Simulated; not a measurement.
**Band gap of GaAs (4H polytype) (P6_3mc) from density functionals to GW**

What gap does each level of theory give for GaAs (4H polytype) (P6_3mc), and in what time?

Main program and level: unnamed code; density functionals, hybrids and G0W0, plane waves, PAW.

Most raw output is cut from this account.

In doubt: masses and optical values from hybrid runs of this build are listed as unsure (step 6), which bears on the screening that GW takes from such a start.

## Step 1: Starting point

It takes space group P6_3mc (No. 186, hexagonal). Conventional cell: a = 3.996 Å, b = 3.996 Å, c = 13.093 Å, α = 90.00°, β = 90.00°, γ = 120.00°. Ga has 4 As at 2.45 Å nearest. Ga has 4 As at 2.45 to 2.46 Å nearest. Nearest to As lie 4 Ga at 2.45 Å. As has 4 Ga at 2.45 to 2.46 Å nearest. Farther neighbours are not listed.

The structure was relaxed with PBEsol. This is not the form that GaAs usually takes at ambient conditions. The runs that relaxed it are not among those shown.

The logs state that the PAW files were generated under PBE.

## Step 2: PBEsol on the 6×6×2 mesh

Levels along a band path and on the mesh show where this functional puts the band edges.

This step: DFT, PBEsol, plane waves, PAW; PAW set soft_1.

input.yaml reads:

```yaml
crystal:
  lattice:
    - [3.9962242475, 0.0, 0.0]
    - [-1.9981121237, 3.4608317175, 0.0]
    - [0.0, 0.0, 13.0929562395]
  atoms:
    - { symbol: Ga, position: [0.0, 0.0, 0.0003025192] }
    - { symbol: Ga, position: [0.3333333333, 0.6666666667, 0.249807979] }
    - { symbol: Ga, position: [0.0, 0.0, 0.5003025192] }
    - { symbol: Ga, position: [0.6666666667, 0.3333333333, 0.749807979] }
    - { symbol: As, position: [0.0, 0.0, 0.1870754393] }
    - { symbol: As, position: [0.3333333333, 0.6666666667, 0.4378140625] }
    - { symbol: As, position: [0.0, 0.0, 0.6870754393] }
    - { symbol: As, position: [0.6666666667, 0.3333333333, 0.9378140625] }
kpoints:
  mp_grid: { grid: [6, 6, 2] }
  band_path:
    path:
      - [[0.0, 0.0, 0.0], [0.5, 0.0, 0.0], [0.33333333, 0.33333333, 0.0], [0.0, 0.0, 0.0], [0.0, 0.0, 0.5], [0.5, 0.0, 0.5], [0.33333333, 0.33333333, 0.5], [0.0, 0.0, 0.5]]
      - [[0.5, 0.0, 0.5], [0.5, 0.0, 0.0]]
      - [[0.33333333, 0.33333333, 0.5], [0.33333333, 0.33333333, 0.0]]
    npoints: 10
hamiltonian:
  xc: pbesol
  pseudopotentials: { kind: paw, paw: { folder: soft_1 }, xc_functional: pbe }
scf:
  occupations: { method: fermi_dirac, width: 0.02 }
  n_extra_bands: 6
output:
  eigenvalues: true
  write_density: true
  write_potential: true
  elf: true
  volumetric_format: npy
```

Command:

```bash
$ dft run input.yaml --threads 8 --pin off --max-ram 17510MiB --backend cpu --events-out ev --progress --plain --runs-dir out
```

Elapsed: 6.5 s, on 8 threads of Arm Neoverse V2, shared host; peak memory 1.2 GiB; 50 s of CPU time.

Numbers from this step:

| Item | Value |
| --- | --- |
| filled bands | 56 |
| gap | 0.4393 eV |
| valence top at | Γ |
| conduction bottom at | Γ |
| least direct gap | 0.4393 eV |

Over mesh and path the gap is 0.439 eV, direct, at k = Γ.

## Step 3: PBEsol+SOC on the 6×6×2 mesh

This run has two-component orbitals with spin-orbit coupling.

This step: DFT, PBEsol with spin-orbit coupling, plane waves, PAW; PAW set soft_1.

input.yaml reads:

```yaml
crystal:
  lattice:
    - [3.9962242475, 0.0, 0.0]
    - [-1.9981121237, 3.4608317175, 0.0]
    - [0.0, 0.0, 13.0929562395]
  atoms:
    - { symbol: Ga, position: [0.0, 0.0, 0.0003025192] }
    - { symbol: Ga, position: [0.3333333333, 0.6666666667, 0.249807979] }
    - { symbol: Ga, position: [0.0, 0.0, 0.5003025192] }
    - { symbol: Ga, position: [0.6666666667, 0.3333333333, 0.749807979] }
    - { symbol: As, position: [0.0, 0.0, 0.1870754393] }
    - { symbol: As, position: [0.3333333333, 0.6666666667, 0.4378140625] }
    - { symbol: As, position: [0.0, 0.0, 0.6870754393] }
    - { symbol: As, position: [0.6666666667, 0.3333333333, 0.9378140625] }
kpoints:
  mp_grid: { grid: [6, 6, 2] }
  band_path:
    path:
      - [0.0, 0.0, 0.0]
      - [0.5, 0.0, 0.0]
      - [0.33333333, 0.33333333, 0.0]
      - [0.0, 0.0, 0.5]
      - [0.5, 0.0, 0.5]
      - [0.33333333, 0.33333333, 0.5]
    npoints: 1
hamiltonian:
  xc: pbesol
  pseudopotentials: { kind: paw_fr, paw: { folder: soft_1 }, xc_functional: pbe }
scf:
  occupations: { method: fermi_dirac, width: 0.02 }
  n_extra_bands: 12
magnetization:
  noncollinear: true
  spin_orbit: true
output:
  eigenvalues: true
```

Run time: 21 s. Hardware: 8 threads; peak memory 3.5 GiB.

This step gave:

| Item | Value |
| --- | --- |
| gap | 0.3296 eV |
| valence top at | Γ |
| conduction bottom at | Γ |
| least direct gap | 0.3296 eV |

Over mesh and listed points the gap is 0.330 eV, direct, at k = Γ. PBEsol+SOC against PBEsol: 0.330 − 0.439 = −0.109 eV, with the same mesh, set of files (read in its fully relativistic form for the spin-orbit run) and cutoff, and both edges at the same k points. The spin-orbit run sees mesh and listed points alone, so its gap is an upper bound: the coupling can move an edge off these points, the more so as this crystal has no centre of inversion, and the change over the zone, its sign included where it is small, is not known.

## Step 4: HSE06 on the 6×6×2 mesh

HSE06 mixes in a quarter of exact exchange at short range.

This step: DFT, HSE06, plane waves, PAW; PAW set soft_1.

input.yaml: that of step 3 with these lines changed.

```diff
@@ -26,10 +26,7 @@
 hamiltonian:
-  xc: pbesol
-  pseudopotentials: { kind: paw_fr, paw: { folder: soft_1 }, xc_functional: pbe }
+  xc: hse06
+  pseudopotentials: { kind: paw, paw: { folder: soft_1 } }
 scf:
-  occupations: { method: fermi_dirac, width: 0.02 }
-  n_extra_bands: 12
-magnetization:
-  noncollinear: true
-  spin_orbit: true
+  occupations: { method: fixed }
+  n_extra_bands: 6
 output:
```

The job ended after 84 s (8 threads; peak memory 4.4 GiB; 9.8 min of CPU time).

Numbers from this step:

```yaml
gap: 1.410 eV
valence_top_at: Γ
conduction_bottom_at: Γ
least_direct_gap: 1.410 eV
exact_exchange_fraction: 0.25
```

Over mesh and listed points the gap is 1.410 eV, direct, at k = Γ. HSE06 against PBEsol: 1.410 − 0.439 = +0.971 eV, with the same mesh, files and cutoff, and both edges at the same k points.

## Step 5: G0W0@PBEsol, 6×6×2 mesh, 540 empty bands, screening to 120 eV, PAW set soft_1 files

G0W0 replaces the xc potential by a self-energy built once from the orbitals of the start. Levels are corrected in the window of bands that the input names, at points of the mesh.

This step: G0W0 on PBEsol, plane waves, PAW; PAW set soft_1.

input.yaml: that of step 4 with these lines changed.

```diff
@@ -16,18 +16,12 @@
   mp_grid: { grid: [6, 6, 2] }
-  band_path:
-    path:
-      - [0.0, 0.0, 0.0]
-      - [0.5, 0.0, 0.0]
-      - [0.33333333, 0.33333333, 0.0]
-      - [0.0, 0.0, 0.5]
-      - [0.5, 0.0, 0.5]
-      - [0.33333333, 0.33333333, 0.5]
-    npoints: 1
 hamiltonian:
-  xc: hse06
-  pseudopotentials: { kind: paw, paw: { folder: soft_1 } }
+  xc: pbesol
+  pseudopotentials: { kind: paw, paw: { folder: soft_1 }, xc_functional: pbe }
 scf:
   occupations: { method: fixed }
-  n_extra_bands: 6
-output:
-  eigenvalues: true
+gw:
+  n_empty_bands: 540
+  ecut_chi: 120.0
+  qp_bands: [v2, c2]
+  qp_kpoints: band_edges
+  screening: { model: contour_deformation }
```

Wall time 16 min (8 threads); peak memory 8.5 GiB.

This step gave:

* bands summed: 596
* RPA ε∞ on this mesh (eigenvalues): 38.91, 54.79, 54.79
* plane waves in the screening matrix: 563
* G0W0 gap over the corrected points: 1.228 eV
* k of the valence top: 0, 0, 0
* k of the conduction bottom: 0, 0, 0
* starting gap on the mesh: 0.4393 eV
* Z at the valence top: 0.7446
* Z at the conduction bottom: 0.7568
* least direct G0W0 gap over the corrected points: 1.228 eV

Over 10 of 14 irreducible mesh points the G0W0 gap is 1.228 eV, direct, at k = Γ. The PBEsol gap of this run on the mesh is 0.439 eV. The two states that bound the G0W0 gap lie that far apart at the start, so the correction of the gap is 1.228 − 0.439 = +0.789 eV. The program marks 2 of the 40 corrected levels as in doubt (Σc rises), neither edge state among them.

## Step 6: G0W0@HSE06, 6×6×2 mesh, 540 empty bands, screening to 120 eV, PAW set soft_1 files

This step: G0W0 on HSE06, plane waves, PAW; PAW set soft_1.

input.yaml: that of step 5 with these lines changed.

```diff
@@ -17,4 +17,4 @@
 hamiltonian:
-  xc: pbesol
-  pseudopotentials: { kind: paw, paw: { folder: soft_1 }, xc_functional: pbe }
+  xc: hse06
+  pseudopotentials: { kind: paw, paw: { folder: soft_1 } }
 scf:
```

Wall time 19 min (8 threads); peak memory 5.9 GiB; 2.4 h of CPU time.

Numbers from this step:

```yaml
bands_summed: 596
rpa_eps_infinity_on_this_mesh_eigenvalues: 9.972, 11.23, 11.23
plane_waves_in_the_screening_matrix: 563
g0w0_gap_over_the_corrected_points: 1.776 eV
k_of_the_valence_top: 0, 0, 0
k_of_the_conduction_bottom: 0, 0, 0
starting_gap_on_the_mesh: 1.410 eV
z_at_the_valence_top: 0.7913
z_at_the_conduction_bottom: 0.8023
least_direct_g0w0_gap_over_the_corrected_points: 1.776 eV
```

Over 9 of 14 irreducible mesh points the G0W0 gap is 1.776 eV, direct, at k = Γ. The HSE06 gap of this run on the mesh is 1.410 eV. The two states that bound the G0W0 gap lie that far apart at the start, so the correction of the gap is 1.776 − 1.410 = +0.366 eV. G0W0@HSE06 against G0W0@PBEsol with 596 bands: 1.776 − 1.228 = +0.548 eV, with the same mesh, files and cutoffs, and both edges at the same k points.

## Step 7: Gap and time by level

Each gap is the least one over the points named; times are wall times on shared hosts, not benchmarks. A G0W0 time includes the run's own self-consistent start. Runs with listed points see these and the mesh alone, so an edge that moves elsewhere is missed. Rows marked * are further runs, not shown as steps, whose inputs differ from the G0W0 step on the same start in the columns given; solver thresholds can differ too. Rows marked ? have an edge level that the program doubts.

| level | mesh | files, cutoff | bands summed, screening | points | gap (eV) | valence top | conduction bottom | least direct gap (eV) | time |
| --- | --- | --- | --- | --- | --- | --- | --- | --- | --- |
| PBEsol | 6×6×2 | soft_1 PAW, 420 eV | - | mesh and path | 0.439 | Γ | Γ | 0.439 | 6.5 s |
| PBEsol+SOC | 6×6×2 | soft_1 PAW, 420 eV | - | mesh and listed points | 0.330 | Γ | Γ | 0.330 | 21 s |
| HSE06 | 6×6×2 | soft_1 PAW, 420 eV | - | mesh and listed points | 1.410 | Γ | Γ | 1.410 | 84 s |
| G0W0@PBEsol*? | 6×6×2 | soft_1 PAW, 420 eV | 144, 36 eV | 11 of 14 irreducible mesh points | 1.370 | Γ | (0.000, -0.500, 0.000) | 1.451 | 46 s |
| G0W0@PBEsol*? | 6×6×2 | soft_1 PAW, 420 eV | 307, 72 eV | 10 of 14 irreducible mesh points | 1.264 | Γ | Γ | 1.264 | 2.7 min |
| G0W0@PBEsol | 6×6×2 | soft_1 PAW, 420 eV | 596, 120 eV | 10 of 14 irreducible mesh points | 1.228 | Γ | Γ | 1.228 | 16 min |
| G0W0@HSE06 | 6×6×2 | soft_1 PAW, 420 eV | 596, 120 eV | 9 of 14 irreducible mesh points | 1.776 | Γ | Γ | 1.776 | 19 min |

## Step 8: Outcome

| Item | Value |
| --- | --- |
| PBEsol, over mesh and path | 0.439 eV |
| PBEsol+SOC, over mesh and listed points | 0.330 eV |
| HSE06, over mesh and listed points | 1.410 eV |
| G0W0@PBEsol (596 bands, 6×6×2), over 10 of 14 irreducible mesh points | 1.228 eV |
| G0W0@HSE06, over 9 of 14 irreducible mesh points | 1.776 eV |
| known limits | finite bands, screening cutoff and k mesh; no spin-orbit coupling in G0W0; d shells not analysed; large ε∞ on the G0W0 mesh; screening cutoff under 40 eV in some runs |

The rows run from 0.330 eV (PBEsol+SOC) to 1.776 eV (G0W0@HSE06). They differ in bands and screening cutoff of G0W0 and the points over which the gap was sought as well as in level, so only pairs that share these are like for like. PBEsol+SOC against PBEsol: 0.330 − 0.439 = −0.109 eV, with the same mesh, set of files (read in its fully relativistic form for the spin-orbit run) and cutoff, and both edges at the same k points. The spin-orbit run sees mesh and listed points alone, so its gap is an upper bound: the coupling can move an edge off these points, the more so as this crystal has no centre of inversion, and the change over the zone, its sign included where it is small, is not known. HSE06 against PBEsol: 1.410 − 0.439 = +0.971 eV, with the same mesh, files and cutoff, and both edges at the same k points. G0W0@HSE06 against G0W0@PBEsol with 596 bands: 1.776 − 1.228 = +0.548 eV, with the same mesh, files and cutoffs, and both edges at the same k points. G0W0@PBEsol (596 bands, 6×6×2) moves the gap of its own start on the mesh by 1.228 − 0.439 = +0.789 eV, between the same two levels. Both edges that PBEsol shows over mesh and path lie at k points where levels were corrected. Levels at other points were not corrected, so a lower G0W0 gap elsewhere in the zone is not ruled out. G0W0@HSE06 moves the gap of its own start on the mesh by 1.776 − 1.410 = +0.366 eV, between the same two levels. Both edges that HSE06 shows over mesh and listed points lie at k points where levels were corrected. Levels at other points were not corrected, so a lower G0W0 gap elsewhere in the zone is not ruled out. What spin-orbit coupling does to the G0W0 levels was not computed, so no sum with the G0W0 gap is formed. For G0W0@PBEsol: from 144 bands and 36 eV to 596 bands and 120 eV the gap moves by 1.228 − 1.370 = −0.142 eV (rung by rung 1.370, 1.264, 1.228 eV); bands and screening cutoff rise together, so their parts are not told apart. The states that bound the gap change along the series, so no limit is drawn and it is not known. The other G0W0 rows are shown at one basis each (596 bands), so their distance from the limit is not known here. For G0W0@PBEsol (596 bands, 6×6×2): the program marks 2 of the 40 corrected levels as in doubt (Σc rises), neither edge state among them. The G0W0 runs are scalar-relativistic. One-shot GW is known to converge slowly in bands for compounds with shallow d shells. The cell holds Ga; the filling of the d shell and its place against the gap were not analysed here. The largest eigenvalue of the RPA ε∞ is large: 55 in G0W0@PBEsol (6×6×2, 596 bands), 56 in G0W0@PBEsol (6×6×2, 144 bands) and 55 in G0W0@PBEsol (6×6×2, 307 bands). A perturbation-theory run of this series on PBEsol, not shown as a step (6×6×2 (response on 1944 points) mesh, soft_1 PAW), gives 13.6 and 13.7 (stated error 0.6), so a mesh with so large a value overstates the long-range screening, which bears on the G0W0 gap by an amount not known here. No pair of G0W0 runs that differ in the mesh alone is shown (6×6×2 is a supercell whose nearest images lie 24 Å apart), so the error from the mesh is not known here. G0W0 is shown with one set of atomic data (soft_1 PAW), so the error from the files is not known here. A screening cutoff under 40 eV is crude: G0W0@PBEsol with 144 bands at 36 eV. Failed or unusable runs of this series, left out of the table: G0W0@PBEsol (6×6×2 mesh, soft_1 PAW files, 420 eV, 540 empty bands) reached its time limit after 5.1 min.

[Paths, hosts, dates, memory and timing lines, banners, echoed tables and standing remarks are left out of the program output.]

[Logs are printed without paths, hosts, clocks, repeated set-up lines and the standing remarks that a program may print on its own settings, such as how far it seeks lower states.]

[Runs of the session that timed out or met a known fault of the program may be left out.]

[Cells called generated may have been cut or substituted from an entry of the Crystallography Open Database or the Materials Project.]

[Hosts, paths, dates, database ids (printed as entryN), source tags and the programs' standing remarks are cut or masked in the printed files.]

[Where an RPA ε∞ is given, it is that of the G0W0 mesh and is not shown converged in it. Names of k-points follow the symmetry that the program found, which can be lower than the space group named. Band edges on a path are those of the sampled points; other points can move an edge, and change direct to indirect where valleys lie close.]

[Hybrid gaps are those of their k-mesh and are not shown converged in it.]
